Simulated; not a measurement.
## 5-layer 1T-SbTeI (AA) in a perpendicular field

Wanted: the out-of-plane response of the 5-layer 1T-SbTeI (AA). A positive field points along +c.

Program: an electronic-structure code. Level of theory: plane-wave DFT, PBE-D3(BJ), built-in PAW. Results are calculated unless marked as measured.

**1. The starting structure**

The cell holds 15 atoms: 5 I, 5 Sb and 5 Te. Its edges and angles: a = 4.277 Å, b = 4.277 Å, c = 88.637 Å, α = 90.0°, β = 90.0°, γ = 120.0°. Regions: layer 1: 1T-SbTeI, 3 atoms (1 I, 1 Sb and 1 Te); layer 2: 1T-SbTeI, 3 atoms (1 I, 1 Sb and 1 Te); layer 3: 1T-SbTeI, 3 atoms (1 I, 1 Sb and 1 Te); layer 4: 1T-SbTeI, 3 atoms (1 I, 1 Sb and 1 Te); layer 5: 1T-SbTeI, 3 atoms (1 I, 1 Sb and 1 Te). Vacuum lies along c.

Structure file:

```cif
data_structure
_symmetry_space_group_name_H-M 'P 1'
_symmetry_Int_Tables_number 1
_cell_length_a 4.2772
_cell_length_b 4.2772
_cell_length_c 88.6372
_cell_angle_alpha 90.000
_cell_angle_beta 90.000
_cell_angle_gamma 120.000
_cell_volume 1404.35
loop_
_atom_site_label
_atom_site_type_symbol
_atom_site_fract_x
_atom_site_fract_y
_atom_site_fract_z
_atom_site_occupancy
I1 I 0.66667 0.33333 0.33733 1
Sb2 Sb 0.00000 0.00000 0.35574 1
Te3 Te 0.33333 0.66667 0.37261 1
I4 I 0.66667 0.33333 0.40984 1
Sb5 Sb 0.00000 0.00000 0.42826 1
Te6 Te 0.33333 0.66667 0.44513 1
I7 I 0.66667 0.33333 0.48236 1
Sb8 Sb 0.00000 0.00000 0.50077 1
Te9 Te 0.33333 0.66667 0.51764 1
I10 I 0.66667 0.33333 0.55487 1
Sb11 Sb 0.00000 0.00000 0.57329 1
Te12 Te 0.33333 0.66667 0.59016 1
I13 I 0.66667 0.33333 0.62739 1
Sb14 Sb 0.00000 0.00000 0.64580 1
Te15 Te 0.33333 0.66667 0.66267 1
```

**2. Relaxation**

The starting cell is a guess, so the in-plane lattice and the atoms are relaxed first, with the slab cut off from its images along the normal.

input.yaml

```yaml
crystal:
  lattice:
    - [4.27725, 0.0, 0.0]
    - [-2.138625, 3.7042071583, 0.0]
    - [0.0, 0.0, 88.6371527764]
  atoms:
    - { symbol: I, position: [0.6666666667, 0.3333333333, 0.33733033] }
    - { symbol: Sb, position: [0.0, 0.0, 0.3557437685] }
    - { symbol: Te, position: [0.3333333333, 0.6666666667, 0.3726138478] }
    - { symbol: I, position: [0.6666666667, 0.3333333333, 0.4098442856] }
    - { symbol: Sb, position: [0.0, 0.0, 0.428257724] }
    - { symbol: Te, position: [0.3333333333, 0.6666666667, 0.4451278034] }
    - { symbol: I, position: [0.6666666667, 0.3333333333, 0.4823582411] }
    - { symbol: Sb, position: [0.0, 0.0, 0.5007716796] }
    - { symbol: Te, position: [0.3333333333, 0.6666666667, 0.5176417589] }
    - { symbol: I, position: [0.6666666667, 0.3333333333, 0.5548721966] }
    - { symbol: Sb, position: [0.0, 0.0, 0.5732856351] }
    - { symbol: Te, position: [0.3333333333, 0.6666666667, 0.5901557144] }
    - { symbol: I, position: [0.6666666667, 0.3333333333, 0.6273861522] }
    - { symbol: Sb, position: [0.0, 0.0, 0.6457995907] }
    - { symbol: Te, position: [0.3333333333, 0.6666666667, 0.66266967] }
  periodic: [true, true, false]
kpoints:
  mp_grid: { grid: [12, 12, 1] }
hamiltonian:
  xc: pbe
  dispersion: d3bj
scf:
  occupations: { method: fermi_dirac, width: 0.05 }
  convergence: { dr2_threshold: 1.0e-09 }
relax:
  f_tol: 0.004
  max_steps: 90
  cell: {}
output:
  write_potential: true
  write_density: true
  volumetric_format: npy
```

Run with:

```
$ dft run input.yaml --threads 4 --pin off --max-ram 12288MiB --backend cpu --events-out ev --progress --plain --runs-dir out
```

Numbers of over 12 decimals in the logs are rounded to 6 here.

What it wrote:

```text
Warning: relax.cell: scf.convergence.dr2_threshold = 1e-9 eV is looser than the 9.94481004117e-11 eV advised for a relaxation that steers and ends on the stress (1e-10 eV for each atom of the cell: 15, times the square of relax.cell.stress_2d_tol = 0.05 N/m over 38.8 Å (the atoms' height at the walk's start and 5 Å past either face), 1.287e-2 GPa, over a crystal's default 0.05). What an SCF threshold leaves in a stress goes as its square root, and in the free energy as the threshold itself, and one threshold admits the most on a small cell: [figures from the program's tests cut] Set scf.convergence.dr2_threshold to 9.94481004117e-11 eV or tighter. [rest of the remark cut]
Engine: dft, aarch64-unknown-linux-gnu
Pseudopotentials: kind: paw
Pseudopotential: I, paw, valence charge 17, recommended cutoff 420 eV (normal), I.paw
Pseudopotential: Sb, paw, valence charge 15, recommended cutoff 420 eV (normal), Sb.paw
Pseudopotential: Te, paw, valence charge 16, recommended cutoff 420 eV (normal), Te.paw
Functional definition: PBE
  parameter kappa = 0.804
  parameter beta = 0.066725
  exchange = pbe_x(kappa = kappa, mu = beta*pi^2/3)
  correlation = pbe_c(beta = beta)
Crystal: 15 atoms, lattice volume = 1404.351 Å³
Basis set: ecut = 420 eV, 27351 PW (Γ), exchange–correlation on 60×60×1200 points (8 copies of the dense FFT grid, shifted against one another)
Bands: 144, of which v1, the nominal top of the filled ones, is band 120 counted from 1 (119 counted from 0)
Symmetry: 6 space group operations
Space group: P3m1 (ITA 156), of the structure as read, at distance tolerance 1.1e-4 Å
k-points: 19 of 144 (time reversal used)
Non-local potential: I, projectors of the file, l = 0: 2, l = 1: 2, l = 2: 2, l = 3: 2
Non-local potential: Sb, projectors of the file, l = 0: 2, l = 1: 2, l = 2: 2, l = 3: 2
Non-local potential: Te, projectors of the file, l = 0: 2, l = 1: 2, l = 2: 2, l = 3: 2
PAW form: soft (Blöchl's): semilocal exchange-correlation on the pseudo side does not see the compensation charge
PAW one-centre angular grid: I, 590 points (default); XC on 64 Gauss nodes
PAW one-centre angular grid: Sb, 590 points (default); XC on 64 Gauss nodes
PAW one-centre angular grid: Te, 590 points (default); XC on 64 Gauss nodes
Initial density: superposition of atomic densities (neutral atoms: chi_scale 0, normalization atom), corrected by the library's trained network
Initial wavefunctions: pseudopotential atomic-orbital guess
Functional: x = pbe(κ = 0.804, μ = 0.219515), c = pbe(β = 0.066725)
SCF iter   1: F=—  HF=-104893.437508 eV  |F-HF|=—  |Δ(HF+E_count)|=         —  Δρ=1.47e-3  dr2=6.01e0  ethr=1.77e-3  ⟨swp⟩=15.0  Hψ=16584  notcnv=0  defer=112
preconditioner: auto → LDOS  [metal: Δε(μ)=0.077 eV  Ē_g=9.076 eV  σ=0.050 eV  W_gap=0.36  n_scr=242 (ndim 8)  ℏωp=9.4 eV  f_vac=0.637  D(μ)=3.26/eV (n_scr^D=18)  β→1.0]
SCF iter   2: F=—  HF=-104893.516233 eV  |F-HF|=—  |Δ(HF+E_count)|=   7.87e-2  Δρ=2.89e-3  dr2=1.32e0  ethr=1.77e-3  ⟨swp⟩=3.6  Hψ=3774  notcnv=0  defer=253
SCF iter   3: F=—  HF=-104893.381801 eV  |F-HF|=—  |Δ(HF+E_count)|=   1.34e-1  Δρ=1.40e-3  dr2=2.78e-1  ethr=5.52e-4  ⟨swp⟩=3.5  Hψ=3735  notcnv=0  defer=261
SCF iter   4: F=—  HF=-104893.377651 eV  |F-HF|=—  |Δ(HF+E_count)|=   4.15e-3  Δρ=1.29e-3  dr2=5.98e-1  ethr=1.16e-4  ⟨swp⟩=3.8  Hψ=4023  notcnv=0  defer=261
SCF iter   5: F=—  HF=-104893.342041 eV  |F-HF|=—  |Δ(HF+E_count)|=   3.56e-2  Δρ=3.82e-4  dr2=1.06e-1  ethr=1.16e-4  ⟨swp⟩=3.1  Hψ=3758  notcnv=0  defer=302
SCF iter   6: F=—  HF=-104893.338762 eV  |F-HF|=—  |Δ(HF+E_count)|=   3.28e-3  Δρ=3.57e-4  dr2=5.62e-2  ethr=4.43e-5  ⟨swp⟩=2.6  Hψ=3362  notcnv=0  defer=302
SCF iter   7: F=—  HF=-104893.335329 eV  |F-HF|=—  |Δ(HF+E_count)|=   3.43e-3  Δρ=2.75e-4  dr2=2.50e-2  ethr=2.34e-5  ⟨swp⟩=2.7  Hψ=3159  notcnv=0  defer=302
SCF iter   8: F=—  HF=-104893.332958 eV  |F-HF|=—  |Δ(HF+E_count)|=   2.37e-3  Δρ=1.97e-4  dr2=5.66e-3  ethr=1.04e-5  ⟨swp⟩=2.3  Hψ=3878  notcnv=0  defer=297
SCF iter   9: F=—  HF=-104893.332524 eV  |F-HF|=—  |Δ(HF+E_count)|=   4.34e-4  Δρ=1.10e-4  dr2=5.50e-4  ethr=2.36e-6  ⟨swp⟩=2.8  Hψ=3633  notcnv=0  defer=297
SCF iter  10: F=—  HF=-104893.332638 eV  |F-HF|=—  |Δ(HF+E_count)|=   1.14e-4  Δρ=6.75e-5  dr2=6.13e-4  ethr=2.29e-7  ⟨swp⟩=3.0  Hψ=3738  notcnv=0  defer=297
SCF iter  11: F=—  HF=-104893.332630 eV  |F-HF|=—  |Δ(HF+E_count)|=   8.18e-6  Δρ=3.32e-5  dr2=1.32e-4  ethr=2.29e-7  ⟨swp⟩=2.4  Hψ=3055  notcnv=0  defer=298
SCF iter  12: F=—  HF=-104893.332614 eV  |F-HF|=—  |Δ(HF+E_count)|=   1.56e-5  Δρ=9.64e-6  dr2=8.40e-6  ethr=5.52e-8  ⟨swp⟩=2.9  Hψ=3481  notcnv=0  defer=298
SCF iter  13: F=—  HF=-104893.332108 eV  |F-HF|=—  |Δ(HF+E_count)|=   5.07e-4  Δρ=4.25e-6  dr2=7.53e-7  ethr=3.50e-9  ⟨swp⟩=2.6  Hψ=3596  notcnv=0  defer=299
SCF iter  14: F=—  HF=-104893.332108 eV  |F-HF|=—  |Δ(HF+E_count)|=   2.37e-7  Δρ=1.64e-6  dr2=1.84e-7  ethr=3.14e-10  ⟨swp⟩=3.1  Hψ=3816  notcnv=0  defer=299
SCF iter  15: F=—  HF=-104893.332108 eV  |F-HF|=—  |Δ(HF+E_count)|=   3.53e-8  Δρ=7.05e-7  dr2=8.79e-8  ethr=7.65e-11  ⟨swp⟩=2.7  Hψ=3596  notcnv=0  defer=299
SCF iter  16: F=—  HF=-104893.332108 eV  |F-HF|=—  |Δ(HF+E_count)|=   8.73e-9  Δρ=3.23e-7  dr2=2.72e-8  ethr=3.66e-11  ⟨swp⟩=2.3  Hψ=2979  notcnv=0  defer=299
SCF iter  17: F=—  HF=-104893.332108 eV  |F-HF|=—  |Δ(HF+E_count)|=   5.14e-9  Δρ=2.37e-7  dr2=7.72e-9  ethr=1.13e-11  ⟨swp⟩=2.5  Hψ=3201  notcnv=0  defer=299
SCF iter  18: F=—  HF=-104893.332108 eV  |F-HF|=—  |Δ(HF+E_count)|=   6.48e-9  Δρ=1.31e-7  dr2=2.66e-9  ethr=3.22e-12  ⟨swp⟩=2.8  Hψ=3425  notcnv=0  defer=299
SCF iter  19: F=-104893.332108 eV  HF=-104893.332108 eV  |F-HF|=4.67e-9  |Δ(HF+E_count)|=  5.82e-11  Δρ=7.63e-8  dr2=5.65e-10  ethr=1.00e-12  ⟨swp⟩=10.1  Hψ=15735  notcnv=0
SCF 1 converged in 19 iterations: F = -104893.332108 eV  dr2 = 5.65e-10
  greatest PAW one-centre occupation: 0.999 electrons in one spin orbital (limit 2), on the I atom at site 6 (counted from 0), in its partial waves of l = 2
relax step   1: F+E_penalty+E_count = -104893.33210790 eV  Δ(F+E_penalty+E_count) = +0.000e0 eV  max|allowed force component| = 2.023e0 eV/Å  Δτ_max = 0.0000 Å  P = +19.130 N/m  Ω = 1404.351 Å³  fix = [c, alpha, beta]  reactions: c +0.000 N/m  (19 SCF iters, accepted)
Crystal: 15 atoms, lattice volume = 1435.166 Å³
Basis set: ecut = 420 eV, 28119 PW (Γ), exchange–correlation on 60×60×1200 points (8 copies of the dense FFT grid, shifted against one another)
Initial density: handed on by an earlier stage of this run
Initial wavefunctions: those handed on with the density
[...]
relax step   7: F+E_penalty+E_count = -104895.84882979 eV  Δ(F+E_penalty+E_count) = -3.761e-3 eV  max|allowed force component| = 7.244e-3 eV/Å  Δτ_max = 0.1181 Å  P = +0.021 N/m  Ω = 1382.687 Å³  energy of the carried Pulay correction = +1.304e-3 eV  fix = [c, alpha, beta]  reactions: c +0.000 N/m  (15 SCF iters, accepted)
[...]
relax step   8: F+E_penalty+E_count = -104895.84891412 eV  Δ(F+E_penalty+E_count) = -8.433e-5 eV  max|allowed force component| = 2.104e-3 eV/Å  Δτ_max = 0.0162 Å  P = -0.002 N/m  Ω = 1382.799 Å³  energy of the carried Pulay correction = +1.298e-3 eV  fix = [c, alpha, beta]  reactions: c -0.000 N/m  (12 SCF iters, accepted)
Initial wavefunctions: pseudopotential atomic-orbital guess (no wavefunctions were taken with the density)
iter 1 solved again at ethr=1.75e-6 eV; its pass at ethr=3.10e-3 eV (dr2=4.19e-3 eV) is discarded
SCF iter   1: F=—  HF=-104895.848200 eV  |F-HF|=—  |Δ(HF+E_count)|=         —  Δρ=8.61e-6  dr2=2.00e-7  ethr=1.75e-6  ⟨swp⟩=6.2  Hψ=26615  notcnv=0
eigensolver tolerance schedule: the retry pair's looser diagonalisation over-reported the residual by 20951.99 of it (diagonalisation noise at an unbounded share of the residual, at the tolerance the schedule requests for it); recorded, not acted on — ethr = c·dr2/N_el stays at c = 1.0e-1
preconditioner: auto → LDOS  [metal: Δε(μ)=0.106 eV  Ē_g=8.571 eV  σ=0.050 eV  W_gap=0.44  n_scr=242 (ndim 8)  ℏωp=9.5 eV  f_vac=0.612  D(μ)=0.75/eV (n_scr^D=8)  β→1.0]
SCF iter   2: F=—  HF=-104895.847694 eV  |F-HF|=—  |Δ(HF+E_count)|=   5.06e-4  Δρ=3.91e-6  dr2=4.97e-7  ethr=8.34e-11  ⟨swp⟩=5.7  Hψ=9125  notcnv=0
SCF iter   3: F=—  HF=-104895.847694 eV  |F-HF|=—  |Δ(HF+E_count)|=   4.94e-8  Δρ=3.22e-6  dr2=2.29e-6  ethr=8.34e-11  ⟨swp⟩=2.9  Hψ=5078  notcnv=0  recentre
SCF iter   4: F=—  HF=-104895.847694 eV  |F-HF|=—  |Δ(HF+E_count)|=   1.22e-7  Δρ=1.75e-6  dr2=4.30e-7  ethr=8.34e-11  ⟨swp⟩=3.0  Hψ=5182  notcnv=0
SCF iter   5: F=—  HF=-104895.847694 eV  |F-HF|=—  |Δ(HF+E_count)|=   2.71e-8  Δρ=9.80e-7  dr2=9.28e-8  ethr=8.34e-11  ⟨swp⟩=2.1  Hψ=3446  notcnv=0
SCF iter   6: F=—  HF=-104895.847694 eV  |F-HF|=—  |Δ(HF+E_count)|=   6.34e-9  Δρ=4.95e-7  dr2=3.10e-8  ethr=3.87e-11  ⟨swp⟩=2.0  Hψ=3499  notcnv=0
SCF iter   7: F=—  HF=-104895.847694 eV  |F-HF|=—  |Δ(HF+E_count)|=  7.86e-10  Δρ=2.32e-7  dr2=5.05e-9  ethr=1.29e-11  ⟨swp⟩=2.4  Hψ=3851  notcnv=0  defer=1
SCF iter   8: F=-104895.847694 eV  HF=-104895.847694 eV  |F-HF|=1.37e-9  |Δ(HF+E_count)|=  6.69e-10  Δρ=1.10e-7  dr2=6.67e-10  ethr=1.00e-12  ⟨swp⟩=17.9  Hψ=20527  notcnv=0
SCF 9 converged in 8 iterations: F = -104895.847694 eV  dr2 = 6.67e-10
relax step   9: F+E_penalty+E_count = -104895.84769358 eV  Δ(F+E_penalty+E_count) = +1.221e-3 eV  max|allowed force component| = 2.127e-3 eV/Å  Δτ_max = 0.0000 Å  P = -0.006 N/m  Ω = 1382.799 Å³  fix = [c, alpha, beta]  reactions: c -0.000 N/m  stress off target by 6.23e-3 N/m on what of the cell is left free  SCF on the basis re-selected at this cell (its energy is not comparable with the rows above)  (8 SCF iters)
basis re-selected at this cell: Δ(F+E_penalty+E_count) = +1.221e-3 eV, ΔP = -0.005 N/m vs the last step (what re-selecting the basis moved, of the pressure what is left beyond the Pulay correction that the steps carried, after the strain that the cell walked since its last selection, with what the two solves' SCF thresholds leave and, on support functions, any second-order correction that the steps lacked; it is no m [...]
WARN: The output density's exchange-correlation potential varies sharply where the density is thin. Do not read a vacuum level from v_tot or v_xc, or from such a field of the output density. On a cell that repeats whose density bears no net charge and no dipole along the vacuum's axis use v_es (v_loc + v_h of the components); under efield.dipole_correction with no amplitude use v_es + v_field, which holds any externa [...]
SCF converged after 8 iterations
Free energy (F): -104895.847694 eV
Harris-Foulkes:  -104895.847694 eV  (|F-HF|=1.37e-9)
Internal energy: -104895.840623 eV  (E = F + TS)
E sigma→0 (E₀):  -104895.844158 eV
Entropy (-TS):   -0.007070 eV (-0.471 meV/atom)
Fermi energy:    -4.547488 eV
--- Per-component energies (eV) ---
  E_band       = -7222.074265
  E_kinetic    = 2874.949686
  E_local      = -3666787.012388  (includes V_loc(G=0)·N_el)
  E_nonlocal   = -203.640976
  E_hartree    = 1832482.641521
  E_xc         = -1952.495106
  E_vxc        = -1641.855620  (∫ρ·V_xc dr)
  E_paw        = -70255.728053  (= ΣΔE_a)
  E_vpaw       = -6429.816127  (= ΣTr[D̂ρ^β])
  E_aug_tail   = -0.000862  (compensation charges beyond the density's cutoff)
  E_ewald      = 1798951.012668
  E_disp       = -5.567113  (pairwise vdW)
  E_smearing   = -0.007070  (= −TS)
  E_closure    = -0.000000  (closes the sum)
  Σ components = -104895.847694   (vs F -104895.847694, Δ=0.00e0)
--- Forces (eV/Å), atoms counted from 1 ---
  atom   1  I      0.00000000    -0.00000000     0.00056870
  atom   2  Sb    -0.00000000    -0.00000000    -0.00073406
  atom   3  Te    -0.00000000     0.00000000    -0.00014812
  atom   4  I      0.00000000    -0.00000000     0.00084259
  atom   5  Sb    -0.00000000    -0.00000000    -0.00178274
  atom   6  Te     0.00000000     0.00000000     0.00102607
  atom   7  I      0.00000000    -0.00000000     0.00061394
  atom   8  Sb     0.00000000    -0.00000000    -0.00212698
  atom   9  Te    -0.00000000     0.00000000     0.00147095
  atom  10  I      0.00000000    -0.00000000     0.00088872
  atom  11  Sb    -0.00000000    -0.00000000    -0.00168648
  atom  12  Te     0.00000000     0.00000000     0.00076584
  atom  13  I      0.00000000    -0.00000000     0.00131917
  atom  14  Sb    -0.00000000    -0.00000000    -0.00106239
  atom  15  Te     0.00000000     0.00000000     0.00004262
  max |Σ_I F_I| component: 2.20e-6 eV/Å
--- 2D stress c σ (N/m, compression-positive) ---
       -0.006234       0.000000       0.000000
        0.000000      -0.006234      -0.000000
        0.000000      -0.000000      -0.000000
  P = ½ c Tr σ = -0.0062 N/m
--- Band table (eV; the first three rows and the last of 19) ---
  k-point 0: bands = [... 116 lower, -5.4955, -5.4955, -5.2361, -4.8020, -4.5642, -4.1979, -4.1579, -4.1579, ... 20 higher]
  k-point 1: bands = [... 116 lower, -5.4744, -5.3220, -5.0171, -4.6585, -4.4583, -4.1513, -4.0443, -3.9625, ... 20 higher]
  k-point 2: bands = [... 116 lower, -5.4982, -5.4128, -5.0938, -4.7062, -4.3676, -3.9136, -3.7826, -3.5862, ... 20 higher]
  k-point 18: bands = [... 116 lower, -6.0937, -6.0517, -5.7297, -5.2433, -3.8239, -3.2648, -3.2449, -2.8789, ... 20 higher]
  the weakly bound empty levels are not read free of the cell's end (no_gap_told)
--- Relaxed structure (8 steps of the walk, 8 accepted, 1 SCFs on fresh bases) ---
  F+E_penalty+E_count = -104895.84769358 eV   max|allowed force component| = 2.127e-3 eV/Å   (the final SCF, on the basis selected at the relaxed cell)
  cell:  # Å, volume = 1382.7995 Å³
    - [4.244303, 0.0, 0]
    - [-2.122152, 3.675674, 0]
    - [0, 0, 88.6371527764]
  atoms:
    - { symbol: I, position: [0.666667, 0.333333, 0.325023] }
    - { symbol: Sb, position: [0, 0, 0.348116] }
    - { symbol: Te, position: [0.333333, 0.666667, 0.367259] }
    - { symbol: I, position: [0.666667, 0.333333, 0.401788] }
    - { symbol: Sb, position: [0, 0, 0.424965] }
    - { symbol: Te, position: [0.333333, 0.666667, 0.444039] }
    - { symbol: I, position: [0.666667, 0.333333, 0.478448] }
    - { symbol: Sb, position: [0, 0, 0.501633] }
    - { symbol: Te, position: [0.333333, 0.666667, 0.520695] }
    - { symbol: I, position: [0.666667, 0.333333, 0.555115] }
    - { symbol: Sb, position: [0, 0, 0.578289] }
    - { symbol: Te, position: [0.333333, 0.666667, 0.597354] }
    - { symbol: I, position: [0.666667, 0.333333, 0.631943] }
    - { symbol: Sb, position: [0, 0, 0.655071] }
    - { symbol: Te, position: [0.333333, 0.666667, 0.674120] }
```

Wall time 32 min (4 threads of Arm Neoverse V2, shared host); peak memory 5.6 GiB.

Relaxation path:

```
step  energy less that of the first step (eV)  largest force component (eV/Å)  volume (Å³)
   1                                   0.0000                          2.0228      1404.35
   2                                  -2.1778                          0.6380      1435.17
   3                                  -2.4102                          0.2059      1414.53
   4                                  -2.4645                          0.0444      1402.28
   5                                  -2.4956                          0.0430      1392.53
   6                                  -2.5130                          0.0246      1385.65
   7                                  -2.5167                          0.0072      1382.69
   8                                  -2.5168                          0.0021      1382.80
  9*                                  -2.5156                          0.0021      1382.80
```

Relaxation steps marked * repeat the geometry before them on a plane-wave basis chosen anew for their cell, so energy and pressure can jump there.

Forces are held to the 6 operations that the run works with; a distortion that breaks them can't arise in this run.

```
cell as run  before  after  change
      a (Å)   4.277  4.244  -0.8 %
      b (Å)   4.277  4.244  -0.8 %
```

The atoms that moved most (Å, along periodic axes as changes of fractional coordinates times the final cell, across vacuum about the mean position):

```
atom     dx     dy      dz  length
  I1  0.000  0.000  -1.091   1.091
Te15  0.000  0.000   1.015   1.015
Sb14  0.000  0.000   0.822   0.822
  I4  0.000  0.000  -0.714   0.714
 Sb2  0.000  0.000  -0.676   0.676
Te12  0.000  0.000   0.638   0.638
 Te3  0.000  0.000  -0.475   0.475
Sb11  0.000  0.000   0.443   0.443
```

Final coordinates:

```cif
data_structure
_symmetry_space_group_name_H-M 'P 1'
_symmetry_Int_Tables_number 1
_cell_length_a 4.2443
_cell_length_b 4.2443
_cell_length_c 88.6372
_cell_angle_alpha 90.000
_cell_angle_beta 90.000
_cell_angle_gamma 120.000
_cell_volume 1382.80
loop_
_atom_site_label
_atom_site_type_symbol
_atom_site_fract_x
_atom_site_fract_y
_atom_site_fract_z
_atom_site_occupancy
I1 I 0.66667 0.33333 0.32502 1
Sb2 Sb 0.00000 0.00000 0.34812 1
Te3 Te 0.33333 0.66667 0.36726 1
I4 I 0.66667 0.33333 0.40179 1
Sb5 Sb 0.00000 0.00000 0.42497 1
Te6 Te 0.33333 0.66667 0.44404 1
I7 I 0.66667 0.33333 0.47845 1
Sb8 Sb 0.00000 0.00000 0.50163 1
Te9 Te 0.33333 0.66667 0.52070 1
I10 I 0.66667 0.33333 0.55512 1
Sb11 Sb 0.00000 0.00000 0.57829 1
Te12 Te 0.33333 0.66667 0.59735 1
I13 I 0.66667 0.33333 0.63194 1
Sb14 Sb 0.00000 0.00000 0.65507 1
Te15 Te 0.33333 0.66667 0.67412 1
```

Numbers from this step:

```yaml
energy_at_zero_smearing: -104895.8442 eV
```

The lattice constant a goes from 4.277 to 4.244 Å.

[end of part 1 of 3]

[Logs are printed without paths, hosts, clocks, repeated set-up lines and the standing remarks that a program may print on its own settings, such as how far it seeks lower states.]

[Hosts, paths, dates, database ids (printed as entryN), source tags and the programs' standing remarks are cut or masked in the printed files.]

[Maps of the electrostatic potential energy from the program leave out the sawtooth potential of an applied field or a dipole correction, so their vacuum need not be flat; planar profiles and work functions include it.]
